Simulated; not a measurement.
# 1T-PbClBr monolayer in a perpendicular field, part 2 of 3

Aim: how the 1T-PbClBr monolayer screens a field along its normal, and what the field does to its bands. A positive field points along +c.

Plane-wave DFT, PBE-D3(BJ), built-in PAW (the session's first sound run).

So far, gap on the k-mesh (eV): step 2 (relaxing the slab) 2.98.

### 3. Atoms held, field 0, start network

A sawtooth potential applies the field, turning back in the middle of the vacuum. With the dipole correction the typed value is the field outside the slab. The induced dipole is small, so the SCF threshold is tight.

The cell differs from the one that the last finished run ended in (c 36.992 → 21.224 Å).

Contents of input.yaml:

```yaml
crystal:
  lattice:
    - [4.3606049173, 0.0, 0.0]
    - [-2.1803024587, 3.7763946343, 0.0]
    - [0.0, 0.0, 21.2238066042]
  atoms:
    - { symbol: Br, position: [0.6666666667, 0.3333333333, 0.4240521113] }
    - { symbol: Pb, position: [0.0, 0.0, 0.5056693937] }
    - { symbol: Cl, position: [0.3333333333, 0.6666666667, 0.5759478887] }
kpoints:
  mp_grid: { grid: [18, 18, 1] }
  band_path:
    path: [[0, 0, 0], [0.5, 0, 0], [0.33333333, 0.33333333, 0], [0, 0, 0]]
    npoints: 16
hamiltonian:
  xc: pbe
  dispersion: d3bj
scf:
  occupations: { method: fermi_dirac, width: 0.02585 }
  convergence: { dr2_threshold: 1.0e-10 }
efield:
  axis: 3
  dipole_correction: true
  ramp_position: 0.97
  ramp_width: 0.06
  amplitude: 0
output:
  dos: { projected: true, e_range: [-6, 5] }
  bader: true
  write_potential: true
  write_density: true
  volumetric_format: npy
  elf: true
```

Run with:

```console
$ dft run input.yaml --threads 2 --pin off --max-ram 3072MiB --backend cpu --events-out ev --progress --plain --runs-dir out
```

Numbers of over 12 decimals in the logs are rounded to 6 here.

What it wrote:

```text
[...]
Crystal: 3 atoms, lattice volume = 349.500 Å³
Basis set: ecut = 420 eV, 6917 PW (Γ)
Bands: 18, of which v1, the nominal top of the filled ones, is band 14 counted from 1 (13 counted from 0)
Symmetry: 6 space group operations
[...]
k-points: 37 of 324 (time reversal used)
[...]
SCF iter   1: F=—  HF=-15772.681714 eV  |F-HF|=—  |Δ(HF+E_count)|=         —  Δρ=3.68e-4  dr2=7.88e-4  ethr=1.77e-3  p=-0.008 e·Å  D=-4.39e-3 V/Å  ΔV_dip=0.09 eV  dr2_dipole=4.79e-5  V_vac-E_F(+/−)=5.71/5.62 eV  ⟨swp⟩=8.7  Hψ=4555  notcnv=0
efield: sawtooth ramp at fractional position 0.9700 (set: `efield.ramp_position`, or a place that a band, a saddle search or an elastic batch's reference lends), width 0.0600; the density the first Hamiltonian is built on has a dipole p = -0.008 e·Å; the dipole correction subtracts the counter field D = -4.39e-3 V/Å, which shifts the + side's vacuum level by +0.09 eV against the − side's; the planar-averaged density in the ramp window peaks in size at 2.3e-6 e/Å³
[...]
SCF iter   2: F=—  HF=-15772.682371 eV  |F-HF|=—  |Δ(HF+E_count)|=   6.57e-4  Δρ=2.07e-4  dr2=4.64e-4  ethr=2.81e-6  p=-0.004 e·Å  D=-2.13e-3 V/Å  ΔV_dip=0.05 eV  dr2_dipole=6.89e-5  V_vac-E_F(+/−)=5.67/5.63 eV  ⟨swp⟩=3.5  Hψ=2037  notcnv=0
[...]
SCF iter   9: F=-15772.682621 eV  HF=-15772.682621 eV  |F-HF|=7.46e-11  |Δ(HF+E_count)|=  2.76e-10  Δρ=7.00e-8  dr2=2.37e-11  ethr=1.00e-12  p=-0.007 e·Å  D=-3.81e-3 V/Å  ΔV_dip=0.08 eV  dr2_dipole=9.64e-15  V_vac-E_F(+/−)=5.68/5.60 eV  ⟨swp⟩=4.9  Hψ=1979  notcnv=0
SCF 1 converged in 9 iterations: F = -15772.682621 eV  dr2 = 2.37e-11
[...]
NSCF: frozen V_eff on 49 k-points
efield: sawtooth ramp at fractional position 0.9700 (kept from the solve that this one continues, or follows in the run), width 0.0600; the density the first Hamiltonian is built on has a dipole p = -0.007 e·Å; the dipole correction subtracts the counter field D = -3.81e-3 V/Å, which shifts the + side's vacuum level by +0.08 eV against the − side's; the planar-averaged density in the ramp window peaks in size at 9.6e-8 e/Å³
[...]
SCF converged after 9 iterations
Free energy (F): -15772.682621 eV
[...]
Internal energy: -15772.682621 eV  (E = F + TS)
E sigma→0 (E₀):  -15772.682621 eV
Fermi energy:    -2.749886 eV
Dipole field:    D = -0.003807 V/Å  (p = -0.007353 e·Å, saw-weighted, corrected)
Work function:   Φ+ = 5.6818 eV   Φ− = 5.6010 eV
Levels:          The Fermi level and band energies are counted from a zero that moves with the ramp; work functions are not
[...]
--- Band table (eV; the first three rows and the last of 37) ---
  k-point 0: bands = [... 10 lower, -5.3969, -5.0535, -5.0535, -4.7071, -1.2934, 0.3760, 0.3760, 2.2709]
  k-point 1: bands = [... 10 lower, -5.3920, -5.1332, -5.0579, -4.6417, -1.2095, 0.3096, 0.4023, 2.3400]
  k-point 2: bands = [... 10 lower, -5.4072, -5.2775, -5.0703, -4.5252, -0.9934, 0.1780, 0.4753, 2.5002]
  k-point 36: bands = [... 10 lower, -6.4135, -5.3586, -5.2351, -4.2776, 0.4642, 0.5825, 0.9846, 4.2047]
--- Bader charges: 3 sites ---
  site symbol  charge [e]  shift [e]
     0     Br     -0.5621     0.0000
     1     Pb      1.2024     0.0000
     2     Cl     -0.6402     0.0000
  estimated error of the sums over rays = 1.6e-4 e
```

Wall time 30 s (2 threads of Arm Neoverse V1, shared host); peak memory 0.65 GiB.

The column dr2 measures how far the density is from self-consistency, as an energy; F and HF (Harris–Foulkes) agree once it is small.

This step gave:

```
dipole along the normal            : -0.007353 e·Å
gap along the path                 : 2.984 eV
smallest direct gap along the path : 3.414 eV
step between the vacuum levels     : 0.08079 eV
ionisation energy, upper face      : 7.209 eV
electron affinity, upper face      : 4.225 eV
ionisation energy, lower face      : 7.129 eV
gap, the smaller of path and mesh  : 2.984 eV
```

Running mean over a fixed 2.5 Å (it still follows the layers) of the planar mean; the ramp of the sawtooth is left out. Table of electron's electrostatic potential energy less the Fermi level by z:

```
z (Å)  electron's electrostatic potential energy less the Fermi level (eV)
 2.95                                                                 5.60
 3.39                                                                 5.60
 3.83                                                                 5.60
 4.13                                                                 5.60
 4.57                                                                 5.60
 5.01                                                                 5.60
 5.45                                                                 5.60
 5.90                                                                 5.59
 6.19                                                                 5.57
 6.63                                                                 5.47
 7.07                                                                 5.08
 7.52                                                                 3.75
 7.96                                                                 1.79
 8.40                                                                0.110
 8.70                                                               -0.744
 9.14                                                                -2.41
 9.58                                                                -4.12
10.02                                                                -4.81
10.46                                                                -4.46
10.76                                                                -4.27
11.20                                                                -4.41
11.64                                                                -3.60
12.09                                                                -1.78
12.53                                                                0.193
12.82                                                                 1.31
13.26                                                                 2.83
13.71                                                                 4.34
14.15                                                                 5.31
14.59                                                                 5.60
15.03                                                                 5.66
15.33                                                                 5.67
15.77                                                                 5.68
16.21                                                                 5.68
16.65                                                                 5.68
17.10                                                                 5.68
17.39                                                                 5.68
17.83                                                                 5.68
18.28                                                                 5.68
```

The density of states has structure finer than the step of the table below, so its rows give means over 0.2 eV, whole bins alone (the curve runs from -6 to 3.43 eV). Peaks (eV: height): -4.15: 9.32, -3.27: 8.06, -2.55: 23.7, -2.44: 43.0, -1.64: 13.5.

Density of states against energy, zero at the Fermi level of the run, which the smearing sets inside the gap; means over each step:

```
energy (eV)  density of states (states/eV a cell)
       -4.6                                     0
       -4.4                                 0.555
       -4.2                                  4.37
       -4.0                                  3.28
       -3.8                                  3.41
       -3.6                                  4.73
       -3.4                                  4.31
       -3.2                                  5.50
       -3.0                                  2.45
       -2.8                                  1.08
       -2.6                                  9.68
       -2.4                                  13.6
       -2.2                                 0.205
       -2.0                                0.0719
       -1.8                                  3.32
       -1.6                                  6.42
       -1.4                                     0
       -1.2                                     0
       -1.0                                     0
       -0.8                                     0
       -0.6                                     0
       -0.4                                     0
       -0.2                                     0
        0.0                                     0
        0.2                                     0
        0.4                                     0
        0.6                                     0
        0.8                                     0
        1.0                                     0
        1.2                                     0
        1.4                                0.0278
        1.6                                 0.303
        1.8                                 0.375
        2.0                                 0.547
        2.2                                  1.84
        2.4                                  2.84
        2.6                                  1.57
        2.8                                  2.43
        3.0                                  2.87
        3.2                                  2.89
```

Projected DOS per atom over height of the atomic layer and energy from the Fermi level. Layers: Br Pb Cl from below.

Values in states/eV, 22 rows by 3 columns, each cell a mean:
```
0.4 2.4 0.3
0.3 1.8 0.2
0.3 1.8 0.2
0.1 0.4 0.0
0.0 0.1 0.0
0.0 0.0 0.0
0.0 0.0 0.0
0.0 0.0 0.0
0.0 0.0 0.0
0.0 0.0 0.0
0.0 0.0 0.0
1.6 0.5 1.0
0.8 0.3 0.5
4.9 0.1 2.2
1.7 0.1 1.4
1.2 0.5 2.9
0.9 0.7 2.4
1.0 0.9 1.7
0.1 0.1 0.2
0.0 0.0 0.0
0.0 0.0 0.0
0.0 0.0 0.0
```
Columns: height of the atomic layer (Å) from 9 to 12.2 (not evenly spaced); rows upwards: energy from the Fermi level (eV) from -5.96 to 3.4.

Electronic bands along the path, in eV, zero at the Fermi level of the run, which the smearing sets inside the gap:

```
  point  band 11  band 12  band 13  band 14  band 15  band 16  band 17  band 18
      Γ    -2.65    -2.30    -2.30    -1.96     1.46     3.13     3.13     5.02
halfway    -3.04    -2.54    -2.38    -1.65     2.19     3.12     3.50     5.70
      M    -3.26    -2.49    -2.45    -1.89     2.30     3.74     3.82     5.83
halfway    -3.39    -2.58    -2.47    -1.66     2.73     3.52     3.79     6.22
      K    -3.66    -2.61    -2.49    -1.53     3.21     3.33     3.73     6.95
halfway    -3.00    -2.59    -2.44    -1.59     2.62     2.85     3.61     5.96
      Γ    -2.65    -2.30    -2.30    -1.96     1.46     3.13     3.13     5.02
```

Electrostatic potential energy in the ca plane at fractional y = 0.000, with atoms of Pb within 0.2 Å of it. With pseudopotentials it is smooth inside the atoms' cores, unlike the true potential.

Ten even steps from '0' (-36 eV) to '9' (3 eV), each cell a mean:
```
99999999999999998500000689999999999999999999
99999999999999998730004789999999999999999999
99999999999999999876567899999999999999999999
99999999999999999988888999999999999999999999
99999999999999999999999999999999999999999999
99999999999999989999999999999999999999999999
99999999999999999999899999999999999999999999
99999999999999999887778999999999999999999999
99999999999999998862136899999999999999999999
99999999999999998610001689999999999999999999
99999999999999998500200589999999999999999999
```
Columns run along c (16.0 Å, from fractional 0.16 to 0.92 of the cell; values clipped at the 3rd and 97th percentile), rows up along a (4.4 Å). Atoms in or near the plane, at fractional coordinates: Pb at (0.51, 0.00).

ELF in the ca plane at fractional y = 0.000, with atoms of Pb within 0.2 Å of it. It is the smooth field of the valence electrons, not physical close to the nuclei.

Values, 6 rows by 16 columns, each cell a mean:
```
0.00 0.00 0.00 0.00 0.00 0.00 0.02 0.15 0.30 0.30 0.17 0.01 0.00 0.00 0.00 0.00
0.00 0.00 0.00 0.00 0.00 0.06 0.29 0.29 0.25 0.25 0.21 0.15 0.02 0.00 0.00 0.00
0.00 0.00 0.00 0.00 0.01 0.17 0.60 0.68 0.19 0.19 0.61 0.42 0.07 0.00 0.00 0.00
0.00 0.00 0.00 0.00 0.01 0.15 0.55 0.61 0.17 0.17 0.53 0.37 0.06 0.00 0.00 0.00
0.00 0.00 0.00 0.00 0.00 0.03 0.18 0.20 0.32 0.32 0.14 0.08 0.01 0.00 0.00 0.00
0.00 0.00 0.00 0.00 0.00 0.00 0.01 0.17 0.25 0.25 0.20 0.01 0.00 0.00 0.00 0.00
```
Columns run along c (16.0 Å, from fractional 0.09 to 0.84 of the cell), rows up along a (4.4 Å). Atoms in or near the plane, at fractional coordinates: Pb at (0.51, 0.00).

Valence density in the ca plane at fractional y = 0.000, with atoms of Pb within 0.2 Å of it. It is the smooth field of the valence electrons, not physical close to the nuclei.

Ten steps, logarithmic in the rise over the least value, from '0' (0.00 × 1e0 e/Å³) to '9' (8.83 × 1e0 e/Å³), each cell a mean:
```
00000000000000000000135899742000000000000000
00000000000000000000124676531000000000000000
00000000000000000001112333221100000000000000
00000000000000000011211111111110000000000000
00000000000000000112221111122210000000000000
00000000000000000122221101122210000000000000
00000000000000000112221111112110000000000000
00000000000000000011111222211100000000000000
00000000000000000000113455421000000000000000
00000000000000000000125788631000000000000000
00000000000000000000136899742000000000000000
```
Columns run along c (16.0 Å, from fractional 0.09 to 0.84 of the cell), rows up along a (4.4 Å). Atoms in or near the plane, at fractional coordinates: Pb at (0.51, 0.00).

The gap is 2.98 eV, with the valence edge 7.21 eV and the conduction edge 4.23 eV under the upper vacuum level. Spin-orbit coupling, left out in this run, matters for the bands of elements this heavy.

### 4. Single point, field 0.1 V/Å

input.yaml: that of step 3 with these lines changed.

```diff
@@ -23,8 +23,6 @@
   dipole_correction: true
-  ramp_position: 0.97
-  ramp_width: 0.06
-  amplitude: 0
+  ramp_position: 0.9397
+  ramp_width: 0.1121
+  amplitude: 0.1
 output:
-  dos: { projected: true, e_range: [-6, 5] }
-  bader: true
   write_potential: true
@@ -32,2 +30 @@
   volumetric_format: npy
-  elf: true
```

What it wrote:

```text
[...]
Crystal: 3 atoms, lattice volume = 349.500 Å³
Basis set: ecut = 420 eV, 6917 PW (Γ)
Bands: 18, of which v1, the nominal top of the filled ones, is band 14 counted from 1 (13 counted from 0)
Symmetry: 6 space group operations
[...]
k-points: 37 of 324 (time reversal used)
[...]
--- Band table (eV; the first three rows and the last of 37) ---
  k-point 0: bands = [... 10 lower, -5.3806, -5.0738, -5.0738, -4.7205, -1.2927, 0.3771, 0.3771, 2.0839]
  k-point 1: bands = [... 10 lower, -5.3764, -5.1533, -5.0775, -4.6537, -1.2088, 0.3101, 0.4034, 2.1370]
  k-point 2: bands = [... 10 lower, -5.3939, -5.2954, -5.0884, -4.5346, -0.9922, 0.1773, 0.4764, 2.2640]
  k-point 36: bands = [... 10 lower, -6.4103, -5.3530, -5.2479, -4.2787, 0.4641, 0.5812, 0.9876, 4.1721]
[key lines of the parts left out:]
SCF converged after 11 iterations
Free energy (F): -15772.683893 eV
Fermi energy:    -2.750431 eV
Dipole field:    D = 0.016971 V/Å  (p = 0.032780 e·Å, saw-weighted, corrected)
```

The job ended after 23 s (2 threads; peak memory 0.64 GiB; 46 s of CPU time).

The dipole is 0.0328 e·Å, 0.0401 e·Å from its value without field, and the gap 2.986 eV.

### 5. Atoms held, field -0.1 V/Å

input.yaml: that of step 4 with these lines changed.

```diff
@@ -25,3 +25,3 @@
   ramp_width: 0.1121
-  amplitude: 0.1
+  amplitude: -0.1
 output:
```

What it wrote:

```text
[...]
Crystal: 3 atoms, lattice volume = 349.500 Å³
Basis set: ecut = 420 eV, 6917 PW (Γ)
Bands: 18, of which v1, the nominal top of the filled ones, is band 14 counted from 1 (13 counted from 0)
Symmetry: 6 space group operations
[...]
k-points: 37 of 324 (time reversal used)
[...]
--- Band table (eV; the first three rows and the last of 37) ---
  k-point 0: bands = [... 10 lower, -5.4152, -5.0333, -5.0333, -4.6923, -1.2943, 0.3748, 0.3748, 2.1631]
  k-point 1: bands = [... 10 lower, -5.4094, -5.1129, -5.0381, -4.6283, -1.2106, 0.3089, 0.4011, 2.2177]
  k-point 2: bands = [... 10 lower, -5.4225, -5.2584, -5.0520, -4.5148, -0.9950, 0.1781, 0.4743, 2.3468]
  k-point 36: bands = [... 10 lower, -6.4172, -5.3635, -5.2221, -4.2762, 0.4642, 0.5837, 0.9815, 4.2142]
[key lines of the parts left out:]
SCF converged after 11 iterations
Free energy (F): -15772.685363 eV
Fermi energy:    -2.749309 eV
Dipole field:    D = -0.024579 V/Å  (p = -0.047474 e·Å, saw-weighted, corrected)
```

Wall time 23 s (2 threads); peak memory 0.63 GiB; 46 s of CPU time.

The dipole is -0.0475 e·Å, -0.0401 e·Å from its value without field, and the gap 2.982 eV.

### 6. Atoms held, field 0.2 V/Å

input.yaml: that of step 5 with these lines changed.

```diff
@@ -25,3 +25,3 @@
   ramp_width: 0.1121
-  amplitude: -0.1
+  amplitude: 0.2
 output:
```

What it wrote:

```text
[...]
Crystal: 3 atoms, lattice volume = 349.500 Å³
Basis set: ecut = 420 eV, 6917 PW (Γ)
Bands: 18, of which v1, the nominal top of the filled ones, is band 14 counted from 1 (13 counted from 0)
Symmetry: 6 space group operations
[...]
k-points: 37 of 324 (time reversal used)
[...]
--- Band table (eV; the first three rows and the last of 37) ---
  k-point 0: bands = [... 10 lower, -5.3674, -5.0951, -5.0951, -4.7331, -1.2935, 0.3771, 0.3771, 1.7973]
  k-point 1: bands = [... 10 lower, -5.3638, -5.1740, -5.0981, -4.6653, -1.2094, 0.3092, 0.4034, 1.8429]
  k-point 2: bands = [... 10 lower, -5.3845, -5.3124, -5.1073, -4.5438, -0.9923, 0.1747, 0.4764, 1.9589]
  k-point 36: bands = [... 10 lower, -6.4085, -5.3477, -5.2614, -4.2805, 0.4627, 0.5785, 0.9895, 4.1174]
[key lines of the parts left out:]
SCF converged after 11 iterations
Free energy (F): -15772.689178 eV
Fermi energy:    -2.751982 eV
Dipole field:    D = 0.037760 V/Å  (p = 0.072931 e·Å, saw-weighted, corrected)
```

Run time: 23 s. Hardware: 2 threads; peak memory 0.64 GiB.

The dipole is 0.0729 e·Å, 0.0803 e·Å from its value without field, and the gap 2.987 eV.

### 7. Single point, field -0.2 V/Å

input.yaml: that of step 6 with these lines changed.

```diff
@@ -25,3 +25,3 @@
   ramp_width: 0.1121
-  amplitude: 0.2
+  amplitude: -0.2
 output:
```

What it wrote:

```text
[...]
Crystal: 3 atoms, lattice volume = 349.500 Å³
Basis set: ecut = 420 eV, 6917 PW (Γ)
Bands: 18, of which v1, the nominal top of the filled ones, is band 14 counted from 1 (13 counted from 0)
Symmetry: 6 space group operations
[...]
k-points: 37 of 324 (time reversal used)
[...]
--- Band table (eV; the first three rows and the last of 37) ---
  k-point 0: bands = [... 10 lower, -5.4362, -5.0140, -5.0140, -4.6772, -1.2966, 0.3726, 0.3726, 1.8807]
  k-point 1: bands = [... 10 lower, -5.4293, -5.0934, -5.0194, -4.6149, -1.2130, 0.3067, 0.3990, 1.9251]
  k-point 2: bands = [... 10 lower, -5.4402, -5.2399, -5.0346, -4.5045, -0.9981, 0.1765, 0.4721, 2.0390]
  k-point 36: bands = [... 10 lower, -6.4223, -5.3686, -5.2097, -4.2756, 0.4630, 0.5837, 0.9773, 4.1967]
[key lines of the parts left out:]
SCF converged after 11 iterations
Free energy (F): -15772.692116 eV
Fermi energy:    -2.749730 eV
Dipole field:    D = -0.045349 V/Å  (p = -0.087590 e·Å, saw-weighted, corrected)
```

It took 23 s on 2 threads; peak memory 0.64 GiB.

The dipole is -0.0876 e·Å, -0.0802 e·Å from its value without field, and the gap 2.979 eV.

(Part 2 of 3 ends here.)

[Logs are printed without paths, hosts, clocks, repeated set-up lines and the standing remarks that a program may print on its own settings, such as how far it seeks lower states.]

[Hosts, paths, dates, database ids (printed as entryN), source tags and the programs' standing remarks are cut or masked in the printed files.]

[Maps of the electrostatic potential energy from the program leave out the sawtooth potential of an applied field or a dipole correction, so their vacuum need not be flat; planar profiles and work functions include it.]

[The density of states shown here was stored with 400 of the rows of the run's finer table, so its peaks can read low, often by over a quarter, or be missed, and its means over a window can be off by a tenth or more.]
